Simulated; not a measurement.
**GaAgMo in the AlB2 type: lattice stability ahead of a resistivity run**

Question: is the lattice of GaAgMo in the AlB2 type stable, and if so, what are its coupling constant and resistivity?

Main program and level: unnamed code; DFT PBE, scalar-relativistic, plane waves, PAW.

The structure was built from a prototype and need not be the compound's stable phase.

## (1) The starting structure

The structure is hexagonal, space group P-6m2 (No. 187). The conventional cell has a = 3.861 Å, b = 3.861 Å, c = 4.054 Å, α = 90.00°, β = 90.00°, γ = 120.00°. Nearest to Mo lie 6 Ag at 3.01 Å and 6 Ga at 3.01 Å. Nearest to Ga lie 3 Ag at 2.23 Å and 6 Mo at 3.01 Å. Ag has 3 Ga at 2.23 Å and 6 Mo at 3.01 Å nearest. Farther neighbours are not listed.

## (2) Rough relaxation

The start is far from rest, so a relaxation with loose thresholds does the first part.

File input.yaml:

```yaml
crystal:
  lattice:
    - [3.86086, 0.0, 0.0]
    - [-1.93043, 3.3436, 0.0]
    - [0.0, 0.0, 4.0539]
  atoms:
    - { symbol: Mo, position: [0.0, 0.0, 0.0] }
    - { symbol: Ga, position: [0.33333333, 0.66666667, 0.5] }
    - { symbol: Ag, position: [0.66666667, 0.33333333, 0.5] }
kpoints:
  mp_grid: { grid: [6, 6, 6] }
hamiltonian:
  xc: pbe
scf:
  occupations: { method: gaussian, width: 0.1 }
output:
  forces: true
  stress: true
  eigenvalues: true
relax:
  adjacent_minimum: "off"
  f_tol: 0.05
  max_steps: 80
  cell: { stress_tol: 0.5 }
```

Started as:

```bash
> dft run input.yaml --threads 4 --pin off --max-ram 10240MiB --backend cpu --events-out ev --progress --plain --runs-dir out
```

Numbers of over 12 decimals in the logs are rounded to 6 here.

What it wrote:

```text
The last accepted step is kept in <dir> (removed where the run ends without a failure and the disk answers)
Engine: dft, aarch64-unknown-linux-gnu
Pseudopotentials: kind: paw
Pseudopotential: Mo, paw, valence charge 14, recommended cutoff 420 eV (normal), Mo.paw
Pseudopotential: Ga, paw, valence charge 13, recommended cutoff 420 eV (normal), Ga.paw
Pseudopotential: Ag, paw, valence charge 19, recommended cutoff 420 eV (normal), Ag.paw
Functional definition: PBE
  parameter kappa = 0.804
  parameter beta = 0.066725
  exchange = pbe_x(kappa = kappa, mu = beta*pi^2/3)
  correlation = pbe_c(beta = beta)
Crystal: 3 atoms, lattice volume = 52.332 Å³
Basis set: ecut = 420 eV, 1033 PW (Γ), exchange–correlation on 54×54×60 points (8 copies of the dense FFT grid, shifted against one another)
Bands: 28, of which v1, the nominal top of the filled ones, is band 23 counted from 1 (22 counted from 0)
Symmetry: 12 space group operations
Space group: P-6m2 (ITA 187), of the structure as read, at distance tolerance 3.7e-5 Å
k-points: 28 of 216 (time reversal used)
Non-local potential: Mo, projectors of the file, l = 0: 3, l = 1: 2, l = 2: 2, l = 3: 1
Non-local potential: Ga, projectors of the file, l = 0: 2, l = 1: 2, l = 2: 3, l = 3: 1
Non-local potential: Ag, projectors of the file, l = 0: 3, l = 1: 2, l = 2: 2, l = 3: 1
PAW form: soft (Blöchl's): semilocal exchange-correlation on the pseudo side does not see the compensation charge
PAW one-centre angular grid: Mo, 590 points (default); XC on 64 Gauss nodes
PAW one-centre angular grid: Ga, 590 points (default); XC on 64 Gauss nodes
PAW one-centre angular grid: Ag, 590 points (default); XC on 64 Gauss nodes
Initial density: superposition of atomic densities (neutral atoms: chi_scale 0, normalization atom), corrected by the library's trained network
Initial wavefunctions: pseudopotential atomic-orbital guess
Functional: x = pbe(κ = 0.804, μ = 0.219515), c = pbe(β = 0.066725)
SCF iter   1: F=—  HF=-16326.391805 eV  |F-HF|=—  |Δ(HF+E_count)|=         —  Δρ=4.47e-3  dr2=5.47e-3  ethr=1.77e-3  ⟨swp⟩=5.5  Hψ=2813  notcnv=0
preconditioner: auto → Kerker (q_TF=auto, 2.670 Å⁻¹)  [metal: Δε(μ)=0.039 eV  Ē_g=10.631 eV  σ=0.100 eV  W_gap=0.22  n_scr=20 (ndim 8)  ℏωp=28.1 eV  f_vac=0.000  D(μ)=2.55/eV (n_scr^D=20)]
SCF iter   2: F=—  HF=-16326.393216 eV  |F-HF|=—  |Δ(HF+E_count)|=   1.41e-3  Δρ=2.24e-3  dr2=1.32e-3  ethr=1.19e-5  ⟨swp⟩=2.0  Hψ=1280  notcnv=0
SCF iter   3: F=—  HF=-16326.393261 eV  |F-HF|=—  |Δ(HF+E_count)|=   4.57e-5  Δρ=5.08e-4  dr2=1.04e-4  ethr=2.86e-6  ⟨swp⟩=2.3  Hψ=1401  notcnv=0
SCF iter   4: F=—  HF=-16326.393265 eV  |F-HF|=—  |Δ(HF+E_count)|=   3.36e-6  Δρ=2.20e-4  dr2=2.44e-5  ethr=2.26e-7  ⟨swp⟩=2.0  Hψ=997  notcnv=0
SCF iter   5: F=—  HF=-16326.393238 eV  |F-HF|=—  |Δ(HF+E_count)|=   2.65e-5  Δρ=8.13e-5  dr2=4.09e-6  ethr=5.31e-8  ⟨swp⟩=2.0  Hψ=1134  notcnv=0
SCF iter   6: F=—  HF=-16326.393237 eV  |F-HF|=—  |Δ(HF+E_count)|=   1.01e-6  Δρ=3.43e-5  dr2=8.51e-7  ethr=8.88e-9  ⟨swp⟩=2.1  Hψ=1150  notcnv=0
SCF iter   7: F=-16326.393237 eV  HF=-16326.393237 eV  |F-HF|=1.60e-8  |Δ(HF+E_count)|=   1.49e-7  Δρ=8.45e-6  dr2=5.19e-8  ethr=2.17e-10  ⟨swp⟩=3.9  Hψ=3235  notcnv=0
SCF 1 converged in 7 iterations: F = -16326.393237 eV  dr2 = 5.19e-8
  greatest PAW one-centre occupation: 1.001 electrons in one spin orbital (limit 2), on the Ag atom at site 2 (counted from 0), in its partial waves of l = 0
relax step   1: F+E_penalty+E_count = -16326.39323700 eV  Δ(F+E_penalty+E_count) = +0.000e0 eV  max|allowed force component| = 1.727e-16 eV/Å  Δτ_max = 0.0000 Å  P = +8.243 GPa  Ω = 52.332 Å³  (7 SCF iters, dr2 threshold 1.00e-7 eV, accepted)
Crystal: 3 atoms, lattice volume = 52.774 Å³
Basis set: ecut = 420 eV, 1057 PW (Γ), exchange–correlation on 54×54×60 points (8 copies of the dense FFT grid, shifted against one another)
Initial density: handed on by an earlier stage of this run
Initial wavefunctions: those handed on with the density
iter 1 solved again at ethr=2.04e-5 eV; its pass at ethr=3.10e-3 eV (dr2=9.38e-3 eV) is discarded
SCF iter   1: F=—  HF=-16327.016452 eV  |F-HF|=—  |Δ(HF+E_count)|=         —  Δρ=4.41e-3  dr2=9.37e-3  ethr=2.04e-5  ⟨swp⟩=2.0  Hψ=5217  notcnv=0
preconditioner: auto → Kerker (q_TF=auto, 2.667 Å⁻¹)  [metal: Δε(μ)=0.061 eV  Ē_g=10.457 eV  σ=0.100 eV  W_gap=0.33  n_scr=20 (ndim 8)  ℏωp=28.0 eV  f_vac=0.000  D(μ)=2.33/eV (n_scr^D=20)]
SCF iter   2: F=—  HF=-16327.015421 eV  |F-HF|=—  |Δ(HF+E_count)|=   1.03e-3  Δρ=2.79e-3  dr2=4.07e-3  ethr=2.04e-5  ⟨swp⟩=1.2  Hψ=854  notcnv=0
SCF iter   3: F=—  HF=-16327.015081 eV  |F-HF|=—  |Δ(HF+E_count)|=   3.40e-4  Δρ=8.97e-4  dr2=4.24e-4  ethr=8.86e-6  ⟨swp⟩=2.0  Hψ=1189  notcnv=0
SCF iter   4: F=—  HF=-16327.014830 eV  |F-HF|=—  |Δ(HF+E_count)|=   2.51e-4  Δρ=3.06e-4  dr2=5.26e-5  ethr=9.22e-7  ⟨swp⟩=2.9  Hψ=1198  notcnv=0
SCF iter   5: F=—  HF=-16327.014825 eV  |F-HF|=—  |Δ(HF+E_count)|=   4.63e-6  Δρ=1.00e-4  dr2=8.50e-6  ethr=1.14e-7  ⟨swp⟩=2.0  Hψ=1206  notcnv=0
SCF iter   6: F=—  HF=-16327.014824 eV  |F-HF|=—  |Δ(HF+E_count)|=   1.83e-6  Δρ=4.22e-5  dr2=1.04e-6  ethr=1.85e-8  ⟨swp⟩=2.0  Hψ=1268  notcnv=0
SCF iter   7: F=-16327.014823 eV  HF=-16327.014823 eV  |F-HF|=7.87e-8  |Δ(HF+E_count)|=   2.19e-7  Δρ=1.34e-5  dr2=1.31e-7  ethr=6.52e-10  ⟨swp⟩=7.0  Hψ=3999  notcnv=0
SCF 2 converged in 7 iterations: F = -16327.014823 eV  dr2 = 1.31e-7
relax step   2: F+E_penalty+E_count = -16327.01482321 eV  Δ(F+E_penalty+E_count) = -6.216e-1 eV  max|allowed force component| = 1.419e-16 eV/Å  Δτ_max = 0.0000 Å  P = +2.329 GPa  Ω = 52.774 Å³  energy of the carried Pulay correction = -2.131e-4 eV  (7 SCF iters, dr2 threshold 3.00e-7 eV, accepted)
Crystal: 3 atoms, lattice volume = 51.849 Å³
Basis set: ecut = 420 eV, 997 PW (Γ), exchange–correlation on 54×54×60 points (8 copies of the dense FFT grid, shifted against one another)
iter 1 solved again at ethr=2.12e-5 eV; its pass at ethr=3.10e-3 eV (dr2=9.75e-3 eV) is discarded
SCF iter   1: F=—  HF=-16327.419499 eV  |F-HF|=—  |Δ(HF+E_count)|=         —  Δρ=4.68e-3  dr2=9.94e-3  ethr=2.12e-5  ⟨swp⟩=2.2  Hψ=5434  notcnv=0
preconditioner: auto → Kerker (q_TF=auto, 2.674 Å⁻¹)  [metal: Δε(μ)=0.027 eV  Ē_g=10.489 eV  σ=0.100 eV  W_gap=0.15  n_scr=20 (ndim 8)  ℏωp=28.2 eV  f_vac=0.000  D(μ)=1.74/eV (n_scr^D=8)]
SCF iter   2: F=—  HF=-16327.417783 eV  |F-HF|=—  |Δ(HF+E_count)|=   1.72e-3  Δρ=2.65e-3  dr2=4.29e-3  ethr=2.12e-5  ⟨swp⟩=1.0  Hψ=784  notcnv=0
SCF iter   3: F=—  HF=-16327.416857 eV  |F-HF|=—  |Δ(HF+E_count)|=   9.26e-4  Δρ=7.35e-4  dr2=2.95e-4  ethr=9.32e-6  ⟨swp⟩=2.2  Hψ=1204  notcnv=0
[...]
relax step   3: F+E_penalty+E_count = -16327.41674443 eV  Δ(F+E_penalty+E_count) = -4.019e-1 eV  max|allowed force component| = 2.467e-16 eV/Å  Δτ_max = 0.0000 Å  P = +1.209 GPa  Ω = 51.849 Å³  energy of the carried Pulay correction = +1.188e-4 eV  (7 SCF iters, dr2 threshold 3.00e-7 eV, accepted)
[... from here on, the SCF cycles and remarks between the steps are left out ...]
relax step   4: F+E_penalty+E_count = -16327.74020110 eV  Δ(F+E_penalty+E_count) = -3.235e-1 eV  max|allowed force component| = 8.635e-17 eV/Å  Δτ_max = 0.0000 Å  P = +0.910 GPa  Ω = 50.807 Å³  energy of the carried Pulay correction = +5.063e-4 eV  (7 SCF iters, dr2 threshold 3.00e-7 eV, accepted)
relax step   5: F+E_penalty+E_count = -16328.01612228 eV  Δ(F+E_penalty+E_count) = -2.759e-1 eV  max|allowed force component| = 2.961e-16 eV/Å  Δτ_max = 0.0000 Å  P = +1.416 GPa  Ω = 49.677 Å³  energy of the carried Pulay correction = +9.390e-4 eV  (7 SCF iters, dr2 threshold 3.00e-7 eV, accepted)
relax step   6: F+E_penalty+E_count = -16328.34566171 eV  Δ(F+E_penalty+E_count) = -3.295e-1 eV  max|allowed force component| = 1.912e-16 eV/Å  Δτ_max = 0.0000 Å  P = +1.571 GPa  Ω = 48.613 Å³  energy of the carried Pulay correction = +1.353e-3 eV  (8 SCF iters, dr2 threshold 3.00e-7 eV, accepted)
relax step   7: F+E_penalty+E_count = -16328.56601614 eV  Δ(F+E_penalty+E_count) = -2.204e-1 eV  max|allowed force component| = 4.934e-17 eV/Å  Δτ_max = 0.0000 Å  P = +3.834 GPa  Ω = 47.287 Å³  energy of the carried Pulay correction = +1.893e-3 eV  (6 SCF iters, dr2 threshold 3.00e-7 eV, accepted)
relax step   8: F+E_penalty+E_count = -16328.59170083 eV  Δ(F+E_penalty+E_count) = -2.568e-2 eV  max|allowed force component| = 1.542e-17 eV/Å  Δτ_max = 0.0000 Å  P = -2.095 GPa  Ω = 48.778 Å³  energy of the carried Pulay correction = +1.229e-3 eV  (6 SCF iters, dr2 threshold 3.00e-7 eV, accepted)
relax step   9: F+E_penalty+E_count = -16328.60155875 eV  Δ(F+E_penalty+E_count) = -9.858e-3 eV  max|allowed force component| = 1.234e-16 eV/Å  Δτ_max = 0.0000 Å  P = +0.015 GPa  Ω = 48.197 Å³  energy of the carried Pulay correction = +1.483e-3 eV  (6 SCF iters, dr2 threshold 3.00e-7 eV, accepted)
relax step  10: F+E_penalty+E_count = -16328.62526140 eV  Δ(F+E_penalty+E_count) = -2.370e-2 eV  max|allowed force component| = 1.234e-16 eV/Å  Δτ_max = 0.0000 Å  P = +0.965 GPa  Ω = 48.197 Å³  stress off target by 1.36e0 GPa  SCF on the basis re-selected at this cell (its energy is not comparable with the rows above)  (6 SCF iters)
relax step  11: F+E_penalty+E_count = -16328.62674939 eV  Δ(F+E_penalty+E_count) = -1.488e-3 eV  max|allowed force component| = 1.727e-16 eV/Å  Δτ_max = 0.0000 Å  P = +0.113 GPa  Ω = 48.464 Å³  energy of the carried Pulay correction = -1.089e-4 eV  (6 SCF iters, dr2 threshold 3.00e-7 eV, accepted)
iter 1 solved again at ethr=1.31e-8 eV; its pass at ethr=3.10e-3 eV (dr2=6.04e-6 eV) is discarded
SCF iter   1: F=—  HF=-16328.626847 eV  |F-HF|=—  |Δ(HF+E_count)|=         —  Δρ=1.47e-5  dr2=2.04e-8  ethr=1.31e-8  ⟨swp⟩=3.3  Hψ=5164  notcnv=0
preconditioner: auto → none  [metal: Δε(μ)=0.012 eV  Ē_g=10.703 eV  σ=0.100 eV  W_gap=0.07  n_scr=8 (ndim 8)  ℏωp=29.2 eV  f_vac=0.000  D(μ)=3.68/eV (n_scr^D=44)]
SCF iter   2: F=—  HF=-16328.626856 eV  |F-HF|=—  |Δ(HF+E_count)|=   8.91e-6  Δρ=7.40e-6  dr2=6.70e-9  ethr=4.44e-11  ⟨swp⟩=2.0  Hψ=1422  notcnv=0
iter 3 did not close the SCF: its close was put off for the readings that it lacked (scf_convergence_deferred on its scf_iter line)
SCF iter   3: F=-16328.626856 eV  HF=-16328.626856 eV  |F-HF|=1.36e-9  |Δ(HF+E_count)|=   4.16e-9  Δρ=1.76e-6  dr2=6.18e-10  ethr=1.46e-11  ⟨swp⟩=2.0  Hψ=1163  notcnv=0
iter 4 did not close the SCF: its close was put off for the readings that it lacked (scf_convergence_deferred on its scf_iter line)
SCF iter   4: F=-16328.626856 eV  HF=-16328.626856 eV  |F-HF|=1.82e-12  |Δ(HF+E_count)|=  2.26e-10  Δρ=4.01e-7  dr2=3.34e-11  ethr=1.34e-12  ⟨swp⟩=2.0  Hψ=1201  notcnv=0
iter 5 did not close the SCF: its close was put off for the readings that it lacked (scf_convergence_deferred on its scf_iter line)
SCF iter   5: F=-16328.626856 eV  HF=-16328.626856 eV  |F-HF|=7.28e-12  |Δ(HF+E_count)|=  7.28e-12  Δρ=1.34e-7  dr2=3.02e-12  ethr=1.00e-12  ⟨swp⟩=1.0  Hψ=784  notcnv=0
iter 6 did not close the SCF: its close was put off for the readings that it lacked (scf_convergence_deferred on its scf_iter line)
SCF iter   6: F=-16328.626856 eV  HF=-16328.626856 eV  |F-HF|=1.82e-12  |Δ(HF+E_count)|=  7.28e-12  Δρ=2.79e-8  dr2=1.37e-13  ethr=1.00e-12  ⟨swp⟩=1.0  Hψ=784  notcnv=0
SCF iter   7: F=-16328.626856 eV  HF=-16328.626856 eV  |F-HF|=0.00e0  |Δ(HF+E_count)|=    0.00e0  Δρ=3.42e-9  dr2=4.29e-15  ethr=1.00e-12  ⟨swp⟩=1.0  Hψ=1680  notcnv=0
SCF 12 converged in 7 iterations: F = -16328.626856 eV  dr2 = 4.29e-15
relax step  12: F+E_penalty+E_count = -16328.62685629 eV  Δ(F+E_penalty+E_count) = -1.069e-4 eV  max|allowed force component| = 1.604e-16 eV/Å  Δτ_max = 0.0000 Å  P = +0.112 GPa  Ω = 48.464 Å³  stress off target by 1.80e-1 GPa  SCF on the basis re-selected at this cell (its energy is not comparable with the rows above)  (7 SCF iters)
basis re-selected at this cell: Δ(F+E_penalty+E_count) = -1.069e-4 eV, ΔP = -0.002 GPa vs the last step (what re-selecting the basis moved, of the pressure what is left beyond the Pulay correction that the steps carried, after the strain that the cell walked since its last selection, with what the two solves' SCF thresholds leave and, on support functions, any second-order correction that the steps lacked; it is no m [...]
SCF converged after 7 iterations
Free energy (F): -16328.626856 eV
Harris-Foulkes:  -16328.626856 eV  (|F-HF|=0.00e0)
Internal energy: -16328.608440 eV  (E = F + TS)
E sigma→0 (E₀):  -16328.617648 eV
Entropy (-TS):   -0.018416 eV (-6.139 meV/atom)
Fermi energy:    16.851118 eV
--- Per-component energies (eV) ---
  E_band       = -306.396539
  E_kinetic    = 1082.501792
  E_local      = -4773.335723  (includes V_loc(G=0)·N_el)
  E_nonlocal   = 645.825956
  E_hartree    = 2111.719615
  E_xc         = -437.625848
  E_vxc        = -522.265795  (∫ρ·V_xc dr)
  E_paw        = -9089.770303  (= ΣΔE_a)
  E_vpaw       = -962.562253  (= ΣTr[D̂ρ^β])
  E_aug_tail   = 0.000258  (compensation charges beyond the density's cutoff)
  E_ewald      = -5867.924187
  E_smearing   = -0.018416  (= −TS)
  E_closure    = -0.000000  (closes the sum)
  Σ components = -16328.626856   (vs F -16328.626856, Δ=0.00e0)
--- Forces (eV/Å), atoms counted from 1 ---
  atom   1  Mo     0.00000000    -0.00000000    -0.00000000
  atom   2  Ga     0.00000000    -0.00000000    -0.00000000
  atom   3  Ag     0.00000000     0.00000000     0.00000000
  max |Σ_I F_I| component: 2.87e-16 eV/Å
--- Stress (GPa, compression-positive) ---
        0.180122       0.000000      -0.000000
        0.000000       0.180122      -0.000000
       -0.000000      -0.000000      -0.025129
  P = ⅓ Tr σ = 0.1117 GPa (1.117 kbar)
--- Band table (eV; the first three rows and the last of 28) ---
  k-point 0: bands = [... 19 lower, 14.3085, 14.3369, 14.3369, 18.4219, 18.4219, 18.5122, 20.7609, 20.7609, ... 1 higher]
  k-point 1: bands = [... 19 lower, 15.0067, 15.0067, 15.1893, 17.2842, 17.2842, 18.8218, 22.0038, 22.0240, ... 1 higher]
  k-point 2: bands = [... 19 lower, 15.9799, 16.0124, 16.0124, 16.3990, 16.3990, 19.7442, 19.8878, 21.5953, ... 1 higher]
  k-point 27: bands = [... 19 lower, 14.5417, 14.7141, 15.8522, 16.7225, 18.2767, 18.8176, 19.0335, 19.0462, ... 1 higher]
--- Relaxed structure (10 steps of the walk, 10 accepted, 2 SCFs on fresh bases) ---
  F+E_penalty+E_count = -16328.62685629 eV   max|allowed force component| = 1.604e-16 eV/Å   (the final SCF, on the basis selected at the relaxed cell)
  cell:  # Å, volume = 48.4641 Å³
    - [4.455049, 0, 0.0]
    - [-2.227524, 3.858185, 0.0]
    - [0.0, 0.0, 2.819581]
  atoms:
    - { symbol: Mo, position: [0, 0, 0.0] }
    - { symbol: Ga, position: [0.333333, 0.666667, 0.5] }
    - { symbol: Ag, position: [0.666667, 0.333333, 0.5] }
```

It took 18 s on 4 threads of Arm Neoverse V1, shared host; peak memory 0.42 GiB; 66 s of CPU time.

Step by step:

```tsv
step	energy less that of the first step (eV)	largest force component (eV/Å)	pressure (GPa)	volume (Å³)
1	0.0000	0.0000	8.24	52.33
2	-0.6216	0.0000	2.33	52.77
3	-1.0235	0.0000	1.21	51.85
4	-1.3470	0.0000	0.91	50.81
5	-1.6229	0.0000	1.42	49.68
6	-1.9524	0.0000	1.57	48.61
7	-2.1728	0.0000	3.83	47.29
8	-2.1985	0.0000	-2.09	48.78
9	-2.2083	0.0000	0.02	48.20
10*	-2.2320	0.0000	0.97	48.20
11	-2.2335	0.0000	0.11	48.46
12*	-2.2336	0.0000	0.11	48.46
```

Relaxation steps marked * repeat the geometry before them on a plane-wave basis chosen anew for their cell, so energy and pressure can jump there.

Forces are held to the 12 operations that the run works with; a distortion that breaks them can't arise in this run.

```tsv
cell as run	before	after	change
a (Å)	3.861	4.455	+15.4 %
b (Å)	3.861	4.455	+15.4 %
c (Å)	4.054	2.820	-30.4 %
volume (Å³/atom)	17.44	16.15	-7.4 %
```

Final coordinates:

```cif
data_structure
_symmetry_space_group_name_H-M 'P 1'
_symmetry_Int_Tables_number 1
_cell_length_a 4.4550
_cell_length_b 4.4550
_cell_length_c 2.8196
_cell_angle_alpha 90.000
_cell_angle_beta 90.000
_cell_angle_gamma 120.000
_cell_volume 48.46
loop_
_atom_site_label
_atom_site_type_symbol
_atom_site_fract_x
_atom_site_fract_y
_atom_site_fract_z
_atom_site_occupancy
Mo1 Mo 0.00000 0.00000 0.00000 1
Ga2 Ga 0.33333 0.66667 0.50000 1
Ag3 Ag 0.66667 0.33333 0.50000 1
```

Numbers from this step:

* pressure: 0.1117 GPa
* volume per atom: 16.15 Å³
* metallic on mesh: yes
* gap on the k-mesh: 0 eV

The largest force is now zero by symmetry and the largest stress component 0.18 GPa.

## (3) Relaxing cell and atoms

The structure is brought to rest under this functional.

input.yaml, the sections that differ from step 2:

```yaml
crystal:
  lattice:
    - [4.4550485016, 0.0, 0.0]
    - [-2.2275242508, 3.8581851775, 0.0]
    - [0.0, 0.0, 2.8195805736]
  atoms:
    - { symbol: Mo, position: [0.0, 0.0, 0.0] }
    - { symbol: Ga, position: [0.3333333333, 0.6666666667, 0.5] }
    - { symbol: Ag, position: [0.6666666667, 0.3333333333, 0.5] }
kpoints:
  mp_grid: { grid: [9, 9, 10] }
relax:
  adjacent_minimum: "off"
  f_tol: 0.005
  max_steps: 80
  cell: { stress_tol: 0.05 }
# hamiltonian, scf, output: as in step 2
```

What it wrote:

```text
[the first part of the log is left out]
  E_vxc        = -522.260138  (∫ρ·V_xc dr)
  E_paw        = -9089.720641  (= ΣΔE_a)
  E_vpaw       = -962.481312  (= ΣTr[D̂ρ^β])
  E_aug_tail   = 0.000259  (compensation charges beyond the density's cutoff)
  E_ewald      = -5866.606378
  E_smearing   = -0.013853  (= −TS)
  E_closure    = 0.000000  (closes the sum)
  Σ components = -16328.641330   (vs F -16328.641330, Δ=0.00e0)
[...]
--- Stress (GPa, compression-positive) ---
       -0.039704      -0.000000       0.000000
       -0.000000      -0.039704       0.000000
        0.000000       0.000000       0.033998
  P = ⅓ Tr σ = -0.0151 GPa (-0.151 kbar)
--- Band table (eV; the first three rows and the last of 72) ---
[...]
--- Relaxed structure (2 steps of the walk, 2 accepted, 1 SCFs on fresh bases) ---
[...]
cell:  # Å, volume = 48.5014 Å³
    - [4.459453, 0.0, 0.0]
    - [-2.229727, 3.862000, 0.0]
    - [0.0, 0.0, 2.816179]
  atoms:
    - { symbol: Mo, position: [0, 0, 0.0] }
    - { symbol: Ga, position: [0.333333, 0.666667, 0.5] }
    - { symbol: Ag, position: [0.666667, 0.333333, 0.5] }
```

The job ended after 8.7 s (4 threads; peak memory 0.47 GiB).

Step by step:

```tsv
step	energy less that of the first step (eV)	largest force component (eV/Å)	pressure (GPa)	volume (Å³)
1	0.0000	0.0000	0.10	48.46
2	-0.0001	0.0000	-0.01	48.50
3	-0.0001	0.0000	-0.02	48.50
```

The log counts 1 steps on a newly chosen plane-wave basis, not all of them marked here; energy and pressure can jump at such steps.

```tsv
conventional cell, symmetrised	before	after	change
a (Å)	4.455	4.459	+0.1 %
b (Å)	4.455	4.459	+0.1 %
c (Å)	2.820	2.816	-0.1 %
volume (Å³/atom)	16.15	16.17	+0.1 %
```

Final coordinates:

```cif
data_structure
_symmetry_space_group_name_H-M 'P 1'
_symmetry_Int_Tables_number 1
_cell_length_a 4.4595
_cell_length_b 4.4595
_cell_length_c 2.8162
_cell_angle_alpha 90.000
_cell_angle_beta 90.000
_cell_angle_gamma 120.000
_cell_volume 48.50
loop_
_atom_site_label
_atom_site_type_symbol
_atom_site_fract_x
_atom_site_fract_y
_atom_site_fract_z
_atom_site_occupancy
Mo1 Mo 0.00000 0.00000 0.00000 1
Ga2 Ga 0.33333 0.66667 0.50000 1
Ag3 Ag 0.66667 0.33333 0.50000 1
```

This step gave:

- pressure: -0.01514 GPa
- volume per atom: 16.17 Å³

The largest force is now zero by symmetry and the largest stress component 0.040 GPa.

(Part 1 of 3 ends here.)

[Logs are printed without paths, hosts, clocks, repeated set-up lines and the standing remarks that a program may print on its own settings, such as how far it seeks lower states.]

[Hosts, paths, dates, database ids (printed as entryN), source tags and the programs' standing remarks are cut or masked in the printed files.]
